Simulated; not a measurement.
Entries from a set of simulations; values are calculated unless marked as measured.

```
Stack of 1T-BiSeBr under Bi2Te2S quintuple layer, shifted by a third of the diag
1.0
     4.20306    0.00000    0.00000
    -2.10153    3.63996    0.00000
     0.00000    0.00000   31.24953
Br Bi Se Te S
1 3 1 2 1
Direct
  0.66667 0.33333 0.28800
  0.00000 0.00000 0.34824
  0.00000 0.00000 0.54255
  0.66667 0.33333 0.65409
  0.33333 0.66667 0.39750
  0.66667 0.33333 0.48469
  0.00000 0.00000 0.71200
  0.33333 0.66667 0.59836
# method: plane-wave DFT, PBE-D3(BJ), built-in PAW (and 3 further levels or steps)
# program: unnamed code
# settings of one run: cutoff 420 eV, 12×12×1 k-mesh, smearing width 0.05 eV, 2 layers, PAW set soft 2
# cost: 11 runs, 8.6 min in all on 8 threads of AMD EPYC 7B13 (Zen 3), shared host (the runs of this entry)
# notes: The program’s warnings: xc potential rough in thin density. Semilocal functionals give gaps that are too small, and excitons are not included. The field series itself is without spin-orbit coupling.
# gap without field: 0.661 eV
# ionisation energy, upper face: 5.25 eV
# electron affinity, upper face: 4.59 eV
# step between the vacuum levels: -0.438 eV
# equivalent conductor thickness, atoms held: 14.7 Å
# largest split over 2k that stays linear in k at 0.1 V/Å: 2.49 eV Å
```

[Logs are printed without paths, hosts, clocks, repeated set-up lines and the standing remarks that a program may print on its own settings, such as how far it seeks lower states.]

[Hosts, paths, dates, database ids (printed as entryN), source tags and the programs' standing remarks are cut or masked in the printed files.]

[Maps of the electrostatic potential energy from the program leave out the sawtooth potential of an applied field or a dipole correction, so their vacuum need not be flat; planar profiles and work functions include it.]
